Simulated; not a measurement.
# Zn in place of Mg at several sites of MgF2(100) slab (72 atoms)

Aim: make Zn in place of Mg at several sites of MgF2(100) slab (72 atoms), relax each, and compare their energies.

Program: an electronic-structure code. Level of theory: Kohn-Sham DFT, LDA, PAW (set soft_2), plane waves. Results are calculated unless marked as measured.

## Step 1: Set-up

The cell holds 72 atoms: 24 Mg and 48 F. Cell: a = 9.156 Å, b = 9.242 Å, c = 18.752 Å, α = 90.0°, β = 90.0°, γ = 90.0°. It derives from MgF2 (rutile). Rutile MgF2 (cell 4.621, 4.621, 3.052, 90, 90, 90), (100) slab of 2 repeat layers, 3 x 2 surface cells, 10 Å of vacuum; atoms within 2.77 Å of the bottom held; every coordinate displaced by a Gaussian of 0.07 Å. Vacuum lies along c.

Limits known from the start: The Brillouin zone is sampled at Γ only, in a cell whose shortest periodic width is 9 Å. 24 of the 72 atoms are held fixed where they were built.

## Step 2: Single point at the start

The forces at the start show how far the geometry lies from a minimum of this functional.

input.yaml

```yaml
crystal:
  lattice:
    - [9.156, 0.0, 0.0]
    - [0.0, 9.242, 0.0]
    - [0.0, 0.0, 18.75217]
  atoms:
    - { symbol: Mg, position: [0.00838, 0.49837, 0.31221] }
    - { symbol: Mg, position: [0.16977, 0.2557, 0.43635] }
    - { symbol: F, position: [0.00612, 0.34844, 0.38659] }
    - { symbol: F, position: [0.00577, 0.15218, 0.47898] }
    - { symbol: F, position: [0.16934, 0.09071, 0.35929] }
    - { symbol: F, position: [0.16111, 0.3941, 0.2686] }
    - { symbol: Mg, position: [0.00893, 0.49428, 0.55742] }
    - { symbol: Mg, position: [0.16497, 0.24141, 0.68469] }
    - { symbol: F, position: [0.0046, 0.34534, 0.6406] }
    - { symbol: F, position: [0.00063, 0.15843, 0.73525] }
    - { symbol: F, position: [0.16877, 0.09593, 0.60493] }
    - { symbol: F, position: [0.17539, 0.41977, 0.51515] }
    - { symbol: Mg, position: [0.32996, 0.502, 0.3159] }
    - { symbol: Mg, position: [0.50719, 0.24858, 0.43439] }
    - { symbol: F, position: [0.33098, 0.34874, 0.39058] }
    - { symbol: F, position: [0.33575, 0.1583, 0.48499] }
    - { symbol: F, position: [0.51207, 0.10226, 0.3618] }
    - { symbol: F, position: [0.50496, 0.40845, 0.27652] }
    - { symbol: Mg, position: [0.34747, 0.51244, 0.56249] }
    - { symbol: Mg, position: [0.51104, 0.25751, 0.67979] }
    - { symbol: F, position: [0.3367, 0.35606, 0.63736] }
    - { symbol: F, position: [0.33626, 0.14825, 0.73418] }
    - { symbol: F, position: [0.49501, 0.10735, 0.61501] }
    - { symbol: F, position: [0.4964, 0.39914, 0.51308] }
    - { symbol: Mg, position: [0.64654, 0.50614, 0.31781] }
    - { symbol: Mg, position: [0.83826, 0.2481, 0.44031] }
    - { symbol: F, position: [0.66542, 0.34793, 0.3841] }
    - { symbol: F, position: [0.67574, 0.15552, 0.49014] }
    - { symbol: F, position: [0.84768, 0.10206, 0.37063] }
    - { symbol: F, position: [0.82639, 0.40394, 0.25845] }
    - { symbol: Mg, position: [0.65824, 0.49578, 0.56376] }
    - { symbol: Mg, position: [0.82366, 0.24624, 0.6865] }
    - { symbol: F, position: [0.65841, 0.35029, 0.63346] }
    - { symbol: F, position: [0.66759, 0.15087, 0.72748] }
    - { symbol: F, position: [0.82879, 0.10159, 0.61198] }
    - { symbol: F, position: [0.82033, 0.40527, 0.5184] }
    - { symbol: Mg, position: [0.99961, 0.98328, 0.32053] }
    - { symbol: Mg, position: [0.15773, 0.75239, 0.43771] }
    - { symbol: F, position: [0.99793, 0.84887, 0.39653] }
    - { symbol: F, position: [0.00884, 0.65655, 0.48338] }
    - { symbol: F, position: [0.16415, 0.60348, 0.36463] }
    - { symbol: F, position: [0.16721, 0.90186, 0.26609] }
    - { symbol: Mg, position: [0.98766, 0.9935, 0.56292] }
    - { symbol: Mg, position: [0.16432, 0.74103, 0.68143] }
    - { symbol: F, position: [0.00621, 0.82724, 0.63775] }
    - { symbol: F, position: [0.0032, 0.65058, 0.73588] }
    - { symbol: F, position: [0.17177, 0.59367, 0.60553] }
    - { symbol: F, position: [0.14333, 0.88715, 0.51067] }
    - { symbol: Mg, position: [0.33249, 0.00737, 0.31896] }
    - { symbol: Mg, position: [0.49278, 0.7421, 0.43624] }
    - { symbol: F, position: [0.33852, 0.84131, 0.39746] }
    - { symbol: F, position: [0.33761, 0.65614, 0.48481] }
    - { symbol: F, position: [0.5015, 0.58798, 0.36119] }
    - { symbol: F, position: [0.49971, 0.9111, 0.26541] }
    - { symbol: Mg, position: [0.34178, 0.98151, 0.56138] }
    - { symbol: Mg, position: [0.51552, 0.74431, 0.68541] }
    - { symbol: F, position: [0.33843, 0.85825, 0.63444] }
    - { symbol: F, position: [0.33235, 0.64909, 0.74069] }
    - { symbol: F, position: [0.50126, 0.60295, 0.605] }
    - { symbol: F, position: [0.49453, 0.90554, 0.51178] }
    - { symbol: Mg, position: [0.66159, 0.99888, 0.31655] }
    - { symbol: Mg, position: [0.83366, 0.74866, 0.43599] }
    - { symbol: F, position: [0.67023, 0.85841, 0.39504] }
    - { symbol: F, position: [0.67526, 0.65203, 0.49133] }
    - { symbol: F, position: [0.8425, 0.60365, 0.36199] }
    - { symbol: F, position: [0.84891, 0.90018, 0.26559] }
    - { symbol: Mg, position: [0.67087, 0.98479, 0.5643] }
    - { symbol: Mg, position: [0.84649, 0.75727, 0.6877] }
    - { symbol: F, position: [0.68414, 0.85812, 0.64417] }
    - { symbol: F, position: [0.67169, 0.65176, 0.72601] }
    - { symbol: F, position: [0.82587, 0.59418, 0.60776] }
    - { symbol: F, position: [0.83634, 0.89737, 0.51562] }
kpoints:
  mp_grid: { grid: [1, 1, 1] }
hamiltonian:
  xc: lda
scf:
  occupations: { method: gaussian, width: 0.025 }
output:
  forces: true
```

Launch:

```console
dft run input.yaml --threads 4 --pin off --max-ram 8192MiB --backend cpu --events-out ev --progress --plain --runs-dir out
```

Numbers of over 12 decimals in the logs are rounded to 6 here.

Log:

```text
[...]
Pseudopotentials: kind: paw
Pseudopotential: Mg, paw, valence charge 10, recommended cutoff 420 eV (normal), Mg.paw
Pseudopotential: F, paw, valence charge 7, recommended cutoff 420 eV (normal), F.paw
[... 3 lines on functional and potentials left out ...]
Crystal: 72 atoms, lattice volume = 1586.804 Å³
Basis set: ecut = 420 eV, 31075 PW (Γ)
Bands: 360, of which v1, the nominal top of the filled ones, is band 288 counted from 1 (287 counted from 0)
Symmetry: 1 space group operations
Space group: P1 (ITA 1), of the structure as read, at distance tolerance 1.2e-4 Å
k-points: 1
[... 7 lines on functional and potentials left out ...]
Initial density: superposition of atomic densities (neutral atoms: chi_scale 0, normalization atom), corrected by the library's trained network
Initial wavefunctions: pseudopotential atomic-orbital guess
[...]
SCF iter   1: F=—  HF=-83847.314242 eV  |F-HF|=—  |Δ(HF+E_count)|=         —  Δρ=1.37e-2  dr2=2.05e0  ethr=1.77e-3  ⟨swp⟩=7.0  Hψ=1569  notcnv=0  defer=31
preconditioner: auto → Resta (q_TF=auto, 2.304 Å⁻¹)  ε∞=2.1  [insulator: Δε(μ)=4.345 eV  Ē_g=17.247 eV  σ=0.025 eV  W_gap=1.00  n_scr=344 (ndim 8)  ℏωp=18.3 eV  f_vac=0.492  D(μ)=0.00/eV (n_scr^D=0)  ε∞_Penn≈2.1  vacuum switching on, ρ_ref=2.2e-2 e/Å³]
SCF iter   2: F=—  HF=-83846.645058 eV  |F-HF|=—  |Δ(HF+E_count)|=   6.69e-1  Δρ=3.98e-3  dr2=7.64e-2  ethr=3.55e-4  ⟨swp⟩=2.0  Hψ=601  notcnv=0  defer=67
SCF iter   3: F=—  HF=-83846.612721 eV  |F-HF|=—  |Δ(HF+E_count)|=   3.23e-2  Δρ=1.27e-3  dr2=1.76e-2  ethr=1.33e-5  ⟨swp⟩=3.0  Hψ=818  notcnv=0  defer=40
automatic band count: iteration 3 solves 333 bands in place of 360: the levels show a gap, and the empty bands left out lie too high to hold charge; the band table lists the bands solved (type scf.n_extra_bands for more)
SCF iter   4: F=—  HF=-83846.608676 eV  |F-HF|=—  |Δ(HF+E_count)|=   4.05e-3  Δρ=6.39e-4  dr2=3.74e-3  ethr=3.05e-6  ⟨swp⟩=2.0  Hψ=445  notcnv=0  defer=40
SCF iter   5: F=—  HF=-83846.607714 eV  |F-HF|=—  |Δ(HF+E_count)|=   9.61e-4  Δρ=1.91e-4  dr2=2.72e-4  ethr=6.50e-7  ⟨swp⟩=2.0  Hψ=448  notcnv=0  defer=40
SCF iter   6: F=—  HF=-83846.607695 eV  |F-HF|=—  |Δ(HF+E_count)|=   1.92e-5  Δρ=3.25e-5  dr2=8.48e-6  ethr=4.72e-8  ⟨swp⟩=3.0  Hψ=455  notcnv=0  defer=40
SCF iter   7: F=—  HF=-83846.608407 eV  |F-HF|=—  |Δ(HF+E_count)|=   7.12e-4  Δρ=1.57e-5  dr2=2.19e-6  ethr=1.47e-9  ⟨swp⟩=2.0  Hψ=652  notcnv=0  defer=40
SCF iter   8: F=-83846.608406 eV  HF=-83846.608406 eV  |F-HF|=2.38e-8  |Δ(HF+E_count)|=   2.33e-7  Δρ=2.32e-6  dr2=4.63e-8  ethr=1.74e-11  ⟨swp⟩=3.0  Hψ=1299  notcnv=0
SCF 1 converged in 8 iterations: F = -83846.608406 eV  dr2 = 4.63e-8
[...]
SCF converged after 8 iterations
Free energy (F): -83846.608406 eV
Harris-Foulkes:  -83846.608406 eV  (|F-HF|=2.38e-8)
Internal energy: -83846.608406 eV  (E = F + TS)
E sigma→0 (E₀):  -83846.608406 eV
Fermi energy:    -0.002522 eV
--- Per-component energies (eV) ---
[...]
Σ components = -83846.608406   (vs F -83846.608406, Δ=0.00e0)
--- Forces (eV/Å), atoms counted from 1 ---
  atom   1  Mg    -1.71868327    -1.34369966    -0.14984999
  atom   2  Mg    -0.00813793    -0.14927248     0.38072081
  atom   3  F     -0.21520678     0.13468885     0.52650696
  atom   4  F      0.10100573    -0.25397747     1.04300315
[...]
atom  72  F     -0.57695754    -0.18472977    -0.09057942
  max |Σ_I F_I| component: 3.19e-3 eV/Å
```

It took 12 s on 4 threads of Arm Neoverse V1, shared host; peak memory 1.6 GiB.

The column dr2 measures how far the density is from self-consistency, as an energy; F and HF (Harris–Foulkes) agree once it is small.

The r.m.s. force at the start is 0.97 eV/Å.

## Step 3: Relaxation

With the cell held, the atoms are moved downhill towards a nearby minimum.

input.yaml

```yaml
crystal:
  lattice:
    - [9.156, 0.0, 0.0]
    - [0.0, 9.242, 0.0]
    - [0.0, 0.0, 18.75217]
  atoms:
    [... the 72 atom lines of step 2 ...]
kpoints:
  mp_grid: { grid: [1, 1, 1] }
hamiltonian:
  xc: lda
scf:
  occupations: { method: gaussian, width: 0.025 }
output:
  forces: true
relax:
  f_tol: 0.05
  max_steps: 120
  constraints:
    - { sites: [0, 2, 4, 5, 12, 14, 16, 17, 24, 26, 28, 29, 36, 38, 40, 41, 48, 50, 52, 53, 60, 62, 64, 65], fix: xyz }
```

Log:

```text
[...]
Crystal: 72 atoms, lattice volume = 1586.804 Å³
Basis set: ecut = 420 eV, 31075 PW (Γ)
Bands: 360, of which v1, the nominal top of the filled ones, is band 288 counted from 1 (287 counted from 0)
Symmetry: 1 space group operations
[...]
k-points: 1
[...]
SCF iter   1: F=—  HF=-83847.314242 eV  |F-HF|=—  |Δ(HF+E_count)|=         —  Δρ=1.37e-2  dr2=2.05e0  ethr=1.77e-3  ⟨swp⟩=7.0  Hψ=1569  notcnv=0  defer=31
[...]
SCF iter   6: F=-83846.608405 eV  HF=-83846.608405 eV  |F-HF|=7.95e-9  |Δ(HF+E_count)|=   4.20e-5  Δρ=3.27e-5  dr2=8.53e-6  ethr=1.09e-8  ⟨swp⟩=3.0  Hψ=1381  notcnv=0
SCF 1 converged in 6 iterations: F = -83846.608405 eV  dr2 = 8.53e-6
[...]
relax step   1: F+E_penalty+E_count = -83846.60840515 eV  Δ(F+E_penalty+E_count) = +0.000e0 eV  max|allowed force component| = 2.758e0 eV/Å  Δτ_max = 0.0000 Å  (6 SCF iters, dr2 threshold 6.25e-5 eV, accepted)
[...]
relax step   2: F+E_penalty+E_count = -83849.11365703 eV  Δ(F+E_penalty+E_count) = -2.505e0 eV  max|allowed force component| = 1.890e0 eV/Å  Δτ_max = 0.1944 Å  (5 SCF iters, dr2 threshold 1.00e-4 eV, accepted)
[...]
relax step   3: F+E_penalty+E_count = -83851.12311183 eV  Δ(F+E_penalty+E_count) = -2.009e0 eV  max|allowed force component| = 1.428e-1 eV/Å  Δτ_max = 0.2000 Å  (6 SCF iters, dr2 threshold 1.00e-4 eV, accepted)
[...]
relax step   4: F+E_penalty+E_count = -83851.14393025 eV  Δ(F+E_penalty+E_count) = -2.082e-2 eV  max|allowed force component| = 4.438e-2 eV/Å  Δτ_max = 0.0615 Å  (7 SCF iters, accepted)
SCF converged after 7 iterations
Free energy (F): -83851.143930 eV
[...]
Internal energy: -83851.143930 eV  (E = F + TS)
E sigma→0 (E₀):  -83851.143930 eV
Fermi energy:    0.029742 eV
[...]
--- Forces (eV/Å), atoms counted from 1 ---
  atom   1  Mg    -1.69458864    -1.19668182    -0.19786029
  atom   2  Mg     0.00370087     0.00020841     0.01804885
  atom   3  F     -0.13254173     0.05954512     0.29435099
  atom   4  F     -0.00091191     0.00020026    -0.01513599
  atom   5  F     -0.43085809     0.97174683     0.67575471
  atom   6  F      0.85785621     1.24795008     0.40551246
  atom   7  Mg    -0.00134332    -0.00203139     0.04108949
  atom   8  Mg    -0.00017427     0.00487739     0.03960946
  atom   9  F     -0.00113026     0.01221162    -0.02602538
  atom  10  F      0.00076727    -0.00362417    -0.01581160
  atom  11  F      0.00118756    -0.00891061    -0.02124830
  atom  12  F     -0.00147160    -0.00445915    -0.01701000
  atom  13  Mg    -0.35036206    -1.63366530    -0.04926557
  atom  14  Mg    -0.00322249     0.00127456     0.01931511
[...]
atom  71  F     -0.00059230    -0.00623843    -0.02137109
  atom  72  F      0.00016314    -0.00121841    -0.01725912
  max |Σ_I F_I| component: 8.35e-3 eV/Å
--- Relaxed structure (4 steps of the walk, 4 accepted, 0 SCFs on fresh bases) ---
  F+E_penalty+E_count = -83851.14393025 eV   max|allowed force component| = 4.438e-2 eV/Å
  atoms:
    - { symbol: Mg, position: [0.00838, 0.49837, 0.312210] }
    - { symbol: Mg, position: [0.166440, 0.248479, 0.435112] }
    - { symbol: F, position: [0.00612, 0.348440, 0.386590] }
    - { symbol: F, position: [0.00299757, 0.155229, 0.484367] }
[...]
- { symbol: F, position: [0.834921, 0.898169, 0.512907] }
```

Elapsed: 38 s, on 4 threads; peak memory 1.6 GiB.

The relaxation converged after 4 steps, 4.54 eV below its start, with a largest force component of 0.044 eV/Å on the free atoms.

## Step 4: Single point at the relaxed geometry

One more single point at the end of the walk gives the fuller output and checks the residual forces.

input.yaml

```yaml
crystal:
  lattice:
    - [9.156, 0.0, 0.0]
    - [0.0, 9.242, 0.0]
    - [0.0, 0.0, 18.75217]
  atoms:
    - { symbol: Mg, position: [0.00838, 0.49837, 0.31221] }
    - { symbol: Mg, position: [0.16644, 0.24848, 0.43511] }
    - { symbol: F, position: [0.00612, 0.34844, 0.38659] }
    - { symbol: F, position: [0.003, 0.15523, 0.48437] }
    - { symbol: F, position: [0.16934, 0.09071, 0.35929] }
    - { symbol: F, position: [0.16111, 0.3941, 0.2686] }
    [... 60 atom lines left out ...]
    - { symbol: Mg, position: [0.66955, 0.00338, 0.55605] }
    - { symbol: Mg, position: [0.83556, 0.74531, 0.67675] }
    - { symbol: F, position: [0.6687, 0.8617, 0.63354] }
    - { symbol: F, position: [0.66897, 0.67963, 0.7267] }
    - { symbol: F, position: [0.83492, 0.6009, 0.60263] }
    - { symbol: F, position: [0.83492, 0.89817, 0.51291] }
kpoints:
  mp_grid: { grid: [1, 1, 1] }
hamiltonian:
  xc: lda
scf:
  occupations: { method: gaussian, width: 0.025 }
output:
  forces: true
  populations: true
  dos:
    method: { smearing: { sigma: 0.1 } }
    de: 0.1
    projected: { site_lists: { F: [F], Mg: [Mg] } }
  eigenvalues: true
  write_density: true
  write_potential: true
  volumetric_format: npy
  elf: true
```

Log:

```text
[...]
Crystal: 72 atoms, lattice volume = 1586.804 Å³
Basis set: ecut = 420 eV, 31075 PW (Γ)
Bands: 360, of which v1, the nominal top of the filled ones, is band 288 counted from 1 (287 counted from 0)
Symmetry: 1 space group operations
[...]
k-points: 1
[...]
SCF iter   1: F=—  HF=-83851.855675 eV  |F-HF|=—  |Δ(HF+E_count)|=         —  Δρ=1.37e-2  dr2=2.04e0  ethr=1.77e-3  ⟨swp⟩=7.0  Hψ=1572  notcnv=0  defer=29
[...]
SCF iter   9: F=-83851.143913 eV  HF=-83851.143913 eV  |F-HF|=6.98e-10  |Δ(HF+E_count)|=   1.63e-8  Δρ=7.13e-7  dr2=4.57e-9  ethr=1.74e-11  ⟨swp⟩=23.0  Hψ=3168  notcnv=0
SCF 1 converged in 9 iterations: F = -83851.143913 eV  dr2 = 4.57e-9
[...]
WARN: The output density's exchange-correlation potential varies sharply where the density is thin. Do not read a vacuum level from v_tot or v_xc, or from such a field of the output density. On a cell that repeats whose density bears no net charge and no dipole along the vacuum's axis use v_es (v_loc + v_h of the components); [...]
SCF converged after 9 iterations
Free energy (F): -83851.143913 eV
[...]
Internal energy: -83851.143913 eV  (E = F + TS)
E sigma→0 (E₀):  -83851.143913 eV
Fermi energy:    0.029423 eV
[...]
--- Forces (eV/Å), atoms counted from 1 ---
  atom   1  Mg    -1.69463942    -1.19673648    -0.19796829
  atom   2  Mg     0.00346873     0.00026277     0.01861460
  atom   3  F     -0.13264686     0.05958666     0.29421670
  atom   4  F     -0.00108924     0.00052500    -0.01579172
  atom   5  F     -0.43090986     0.97169031     0.67562616
  atom   6  F      0.85785175     1.24795967     0.40556666
  atom   7  Mg    -0.00089792    -0.00250241     0.04170882
  atom   8  Mg    -0.00023919     0.00430049     0.04070181
  atom   9  F     -0.00105984     0.01283530    -0.02692391
  atom  10  F      0.00050349    -0.00337184    -0.01626077
  atom  11  F      0.00128983    -0.00888499    -0.02174229
  atom  12  F     -0.00138641    -0.00447680    -0.01690315
  atom  13  Mg    -0.35022659    -1.63364690    -0.04927747
  atom  14  Mg    -0.00285271     0.00191907     0.02031344
[...]
atom  71  F     -0.00041392    -0.00609722    -0.02114800
  atom  72  F     -0.00002236    -0.00151289    -0.01793786
  max |Σ_I F_I| component: 8.31e-3 eV/Å
--- Band table (eV) ---
[...]
--- Löwdin populations: 72 sites ---
  site symbol       q [e]
     0     Mg      8.3316
     1     Mg      8.3623
     2      F      7.7671
[...]
71      F      7.7653
  spilling = 0.004859 (of n_electrons = 576.000000)
```

Elapsed: 21 s, on 4 threads; peak memory 1.7 GiB; 80 s of CPU time.

The program notes that the exchange-correlation potential is rough where the density is thin.

The longest force on a free atom is 0.046 eV/Å; the force values below include the held atoms.

Numbers from this run:

* free energy: -83851.1439 eV
* free energy per atom: -1164.5992 eV/atom
* SCF cycles: 9
* r.m.s. force component: 0.6172 eV/Å
* longest force: 5.138 eV/Å
* Fermi energy: 0.02942 eV
* gap (highest filled to lowest empty level): 4.895 eV
* potential in mid-vacuum, over the Fermi level: 5.993 eV
* potential 4.5 Å over the upper face: 5.993 eV
* potential 4.5 Å under the lower face: 5.993 eV
* spilling of the projection: 0.004859

(Continued in part 2 of 3.)

[Logs are printed without paths, hosts, clocks, repeated set-up lines and the standing remarks that a program may print on its own settings, such as how far it seeks lower states.]

[Hosts, paths, dates, database ids (printed as entryN), source tags and the programs' standing remarks are cut or masked in the printed files.]
